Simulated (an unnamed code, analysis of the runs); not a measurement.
# Scatterers in a linear Al chain, part 2 of 2

Wanted: T(E), conductance and thermopower of the chain with each of a few defects.

unnamed code; DFT LDA, plane waves, PAW; relaxation of a chain's period (the session's first sound run).

So far, conductance of the lead as this run defines it (G₀): step 3 (the perfect wire) 2.00.

**7. The open system**

This step: DFT LDA, plane waves, PAW; transmission of a junction in a chain (unnamed code).

The transmission is computed for this geometry, without spin, unlike the transmission run before.

File input.yaml:

```yaml
crystal:
  lattice:
    - [7.5, 0.0, 0.0]
    - [0.0, 7.5, 0.0]
    - [0.0, 0.0, 33.4536714016]
  atoms:
    - { symbol: Al, position: [0.5, 0.5, 0.0] }
    - { symbol: Al, position: [0.5, 0.5, 0.071428571] }
    - { symbol: Al, position: [0.5, 0.5, 0.142857143] }
    - { symbol: Al, position: [0.5, 0.5, 0.214285714] }
    - { symbol: Al, position: [0.5, 0.5492782111, 0.287286382] }
    - { symbol: Al, position: [0.5, 0.4856704169, 0.3605702659] }
    - { symbol: Al, position: [0.5, 0.5553920828, 0.4336454784] }
    - { symbol: Al, position: [0.5, 0.393230509, 0.4991417529] }
    - { symbol: Al, position: [0.5, 0.5303641884, 0.5669069697] }
    - { symbol: Al, position: [0.5, 0.4745658458, 0.6402783952] }
    - { symbol: Al, position: [0.5, 0.5, 0.714285714] }
    - { symbol: Al, position: [0.5, 0.5, 0.785714286] }
    - { symbol: Al, position: [0.5, 0.5, 0.857142857] }
    - { symbol: Al, position: [0.5, 0.5, 0.928571429] }
    - { symbol: Li, position: [0.5, 0.764081999, 0.5021137558] }
kpoints:
  mp_grid: { grid: [1, 1, 4] }
scf:
  occupations: { method: fermi_dirac, width: 0.05 }
hamiltonian:
  xc: lda
output:
  transmission:
    e_range: [-2, 2]
    de: 0.035
    kmesh: [1, 1]
    reduced_basis: true
    leads: [[13, 0]]
  dos: { projected: true, e_range: [-4, 3] }
  write_potential: true
  write_density: true
  volumetric_format: npy
```

The run is started by

```bash
$ dft run input.yaml --threads 4 --pin off --max-ram 8192MiB --backend cpu --events-out ev --progress --plain --runs-dir out
```

Wall time 54 s (4 threads of Arm Neoverse N1, shared host); peak memory 1.4 GiB; 3.2 min of CPU time.

Numbers from this step:

```
energy at zero smearing                                      : -7352.0479 eV
transmission at the energy nearest the Fermi level, one spin : 1.838
step of the lead's Hamiltonian                               : 17.9 meV
conductance of the junction                                  : 1.838 G₀
```

Transmission, one spin against energy, zero at the Fermi level:

```
energy (eV)  transmission, one spin
     -2.000                   0.920
     -1.895                   0.864
     -1.790                   0.790
     -1.685                   0.698
     -1.615                   0.627
     -1.510                   0.505
     -1.405                   0.362
     -1.300                   0.176
     -1.195                       0
     -1.090                       0
     -0.985                       0
     -0.915                       0
     -0.810                       0
     -0.705                       0
     -0.600                       0
     -0.495                       0
     -0.390                  0.0343
     -0.285                    1.77
     -0.215                    1.73
     -0.110                    1.79
     -0.005                    1.84
      0.100                    1.87
      0.205                    1.88
      0.310                    1.88
      0.415                    1.87
      0.485                    1.86
      0.590                    1.87
      0.695                    1.90
      0.800                    1.94
      0.905                    2.20
      0.975                    2.33
      1.010                    2.29
      1.115                    1.91
      1.185                    1.83
      1.290                    1.95
      1.395                    2.07
      1.500                    2.16
      1.605                    2.21
      1.710                    2.24
      1.815                    2.25
      1.885                    2.26
```

Table of open channels of the lead, one spin by energy, zero at the Fermi level:

```
energy (eV)  open channels of the lead, one spin
     -2.000                                    1
     -1.790                                    1
     -1.615                                    1
     -1.405                                    1
     -1.195                                    0
     -0.985                                    0
     -0.810                                    0
     -0.600                                    0
     -0.390                                    2
     -0.215                                    2
     -0.005                                    2
      0.205                                    2
      0.415                                    2
      0.590                                    2
      0.800                                    2
      1.010                                    3
      1.185                                    3
      1.395                                    3
      1.605                                    3
      1.815                                    3
```

Projected DOS an atom over height of the atomic layer and energy from the Fermi level. Layers: Al Al Al Al Al Al Al LiAl Al Al Al Al Al Al (hydrogen named only where alone); broadened by a Gaussian of 0.15 eV, since few k-points sample the long cell.

Values in states/eV, 22 rows by 14 columns, each cell a mean:
```
0.72 0.94 0.70 1.02 0.71 1.16 0.71 0.89 0.83 1.09 0.73 0.99 0.74 0.91
0.90 1.15 0.83 1.11 0.84 1.08 0.92 1.35 1.02 1.01 0.92 1.05 0.94 1.12
0.97 0.93 0.89 0.97 0.87 0.93 0.99 1.01 0.93 0.97 0.91 0.90 0.98 0.88
0.97 0.71 0.89 0.85 0.78 0.87 0.85 0.52 0.69 1.05 0.74 0.82 0.93 0.68
0.83 0.99 1.07 0.81 1.14 1.02 0.88 0.38 0.84 1.08 1.07 0.82 0.99 1.03
1.20 1.16 1.17 1.26 1.48 1.14 1.05 0.41 1.02 1.21 1.48 1.17 1.06 1.24
1.74 1.77 1.88 1.94 1.85 1.54 1.56 0.61 1.57 1.54 1.93 1.96 1.76 1.71
1.75 1.71 1.66 1.54 1.47 1.38 1.44 0.59 1.56 1.35 1.48 1.61 1.71 1.76
0.37 0.35 0.32 0.29 0.28 0.28 0.35 0.20 0.39 0.29 0.30 0.31 0.34 0.37
0.11 0.11 0.13 0.16 0.22 0.32 0.86 0.78 0.89 0.34 0.23 0.16 0.13 0.11
0.17 0.20 0.25 0.35 0.48 0.64 1.26 0.91 1.14 0.53 0.37 0.25 0.20 0.17
0.13 0.14 0.14 0.17 0.21 0.25 0.39 0.21 0.32 0.20 0.16 0.13 0.13 0.13
0.36 0.32 0.26 0.20 0.18 0.17 0.24 0.14 0.22 0.17 0.19 0.25 0.31 0.36
0.36 0.32 0.26 0.21 0.20 0.20 0.26 0.13 0.24 0.19 0.20 0.25 0.31 0.36
0.20 0.21 0.23 0.24 0.24 0.21 0.23 0.11 0.23 0.23 0.24 0.23 0.22 0.20
0.22 0.22 0.24 0.26 0.26 0.24 0.25 0.12 0.25 0.26 0.25 0.24 0.23 0.22
0.22 0.23 0.23 0.23 0.24 0.23 0.24 0.11 0.24 0.23 0.23 0.23 0.23 0.22
0.22 0.24 0.24 0.24 0.24 0.23 0.25 0.10 0.24 0.24 0.24 0.24 0.24 0.23
0.23 0.24 0.24 0.24 0.24 0.24 0.25 0.10 0.25 0.25 0.24 0.24 0.24 0.23
0.24 0.25 0.24 0.25 0.26 0.25 0.26 0.11 0.26 0.26 0.25 0.24 0.25 0.24
0.24 0.26 0.24 0.26 0.27 0.25 0.26 0.11 0.26 0.27 0.25 0.24 0.26 0.24
0.25 0.24 0.26 0.26 0.25 0.27 0.27 0.11 0.27 0.26 0.26 0.26 0.24 0.25
```
Columns: height of the atomic layer (Å) from 0 to 31.1 (not evenly spaced); rows upwards: energy from the Fermi level (eV) from -3.98 to 1.47.

By hand: the program gives 2.5317 × 10^14 S/m² over the cell's cross-section of 56.25 Å² = 5.625 × 10^-19 m², so one cell conducts 1.424 × 10^-4 S. Divided by G0 = 2e²/h = 7.748 × 10^-5 S this is 1.84 G0, a resistance of 7.02 kΩ.

The conductance is 1.84 G₀, with 2 channels a spin open in the lead. The lead's Hamiltonian steps by 17.9 meV, which the program lets pass, though it counts in the error estimate.

**8. Conductance and thermopower from T(E)**

This step: Landauer integrals over the computed T(E), interpolated linearly between its energies (analysis of the runs above).

Conductance and thermopower are moments of T(E) over the thermal window; sliding the window along E stands for a gate that leaves T(E) rigid.

Numbers from this step:

```
conductance at 300 K, interpolated from T(E) : 1.838 G₀
thermopower at 300 K                         : -1.329 μV/K
Lorenz number over L0                        : 0.9969
```

T(E) held rigid; rough near sharp steps of T(E). Conductance at 300 K against shift of the leads' level:

```
shift of the leads' level (eV)  conductance at 300 K (G₀)
                         -1.65                      0.661
                         -1.50                      0.490
                         -1.40                      0.350
                         -1.25                     0.0735
                         -0.50                     0.0116
                         -0.35                       1.10
                         -0.25                       1.72
                         -0.10                       1.80
                          0.00                       1.84
                          0.15                       1.88
                          0.25                       1.88
                          0.40                       1.87
                          0.50                       1.86
                          0.65                       1.88
                          0.75                       1.92
                          0.90                       2.15
                          1.00                       2.25
                          1.15                       1.89
                          1.25                       1.90
                          1.40                       2.07
                          1.50                       2.15
                          1.65                       2.22
```

T(E) held rigid; rough near sharp steps of T(E). Table of thermopower at 300 K by shift of the leads' level:

```
shift of the leads' level (eV)  thermopower at 300 K (μV/K)
                         -1.65                         11.3
                         -1.60                         13.2
                         -1.50                         19.2
                         -1.45                         24.3
                         -1.35                         49.3
                         -1.30                         83.5
                         -1.20                          279
                         -0.50                         -500
                         -0.45                         -338
                         -0.35                        -85.2
                         -0.30                        -26.0
                         -0.20                        -2.28
                         -0.15                        -2.32
                         -0.05                        -1.65
                          0.00                        -1.33
                          0.05                        -1.10
                          0.15                       -0.639
                          0.20                       -0.334
                          0.30                        0.241
                          0.35                        0.397
                          0.45                        0.291
                          0.50                       0.0427
                          0.60                       -0.682
                          0.65                        -1.07
                          0.70                        -1.46
                          0.80                        -3.57
                          0.85                        -7.10
                          0.95                        -3.26
                          1.00                         3.89
                          1.10                         9.26
                          1.15                         4.67
                          1.20                       -0.654
                          1.30                        -4.42
                          1.35                        -4.07
                          1.45                        -2.70
                          1.50                        -2.13
                          1.60                        -1.30
                          1.65                        -1.00
```

The two levels move by half the bias each and T(E) is held rigid. Current from the zero-bias T(E) against bias:

```
bias (V)  current from the zero-bias T(E) (μA)
   0.000                                     0
   0.100                                  14.2
   0.200                                  28.4
   0.300                                  42.6
   0.400                                  56.7
   0.500                                  70.7
   0.600                                  84.5
   0.700                                  97.2
   0.800                                   107
   0.900                                   115
   1.000                                   123
   1.100                                   130
   1.200                                   137
   1.300                                   144
   1.400                                   152
   1.500                                   159
   1.600                                   167
   1.700                                   174
   1.800                                   182
   1.900                                   191
   2.000                                   200
```

By hand, Mott's formula: S = −(π²k²T/3e) d ln T/dE, and π²k²T/3e = 7.33 μV/K × eV at 300 K. The computed T is 1.81 at -0.075 eV and 1.86 at +0.065 eV, so d ln T/dE ≈ 0.181 per eV and S ≈ -1.33 μV/K, against -1.33 from the integrals.

The thermopower is -1.33 μV/K. The Lorenz ratio is 1.00, where the Wiedemann-Franz law gives 1. Moving the level by up to 0.1 eV either way gives -2.1 to -0.89 μV/K.

**9. Results**

```yaml
conductance_of_the_perfect_wire: 2.00 G₀
conductance_li_placed_at_the_side_top_site: 1.84 G₀
thermopower_li_placed_at_the_side_top_site: -1.33 μV/K
```

Summed over the computed window, 77 % of the lead's open channels pass the defect; the conductance at 300 K is 1.84 G₀. With Li placed at the side, top site, 92 % of the conductance of that run's own lead (2.00 G₀) is left, so it scatters little at the Fermi level. The transmission with O set into the chain was not obtained (refused). Transport is coherent and elastic here: the atoms are frozen, so scattering by vibrations plays no part. Adsorbates are named by the site where they were placed; the distances after each relaxation show where they ended. The free region is short: held atoms still bear up to 0.5 eV/Å after a relaxation, and in that cell it isn't centred on the defect. No search over magnetic orders was made; another may lie lower. A cell with an odd number of electrons ran without spin; a level of the scatterer near the Fermi level could split if spin were allowed. The program marked the mesh across the current as unconverged: one point across may be too few, as where atoms come near their images or a face has no vacuum. The lead's cell of one atom keeps the chain straight and evenly spaced; a zigzag or dimerised form may lie lower.

[Logs are printed without paths, hosts, clocks, repeated set-up lines and the standing remarks that a program may print on its own settings, such as how far it seeks lower states.]

[Hosts, paths, dates, database ids (printed as entryN), source tags and the programs' standing remarks are cut or masked in the printed files.]
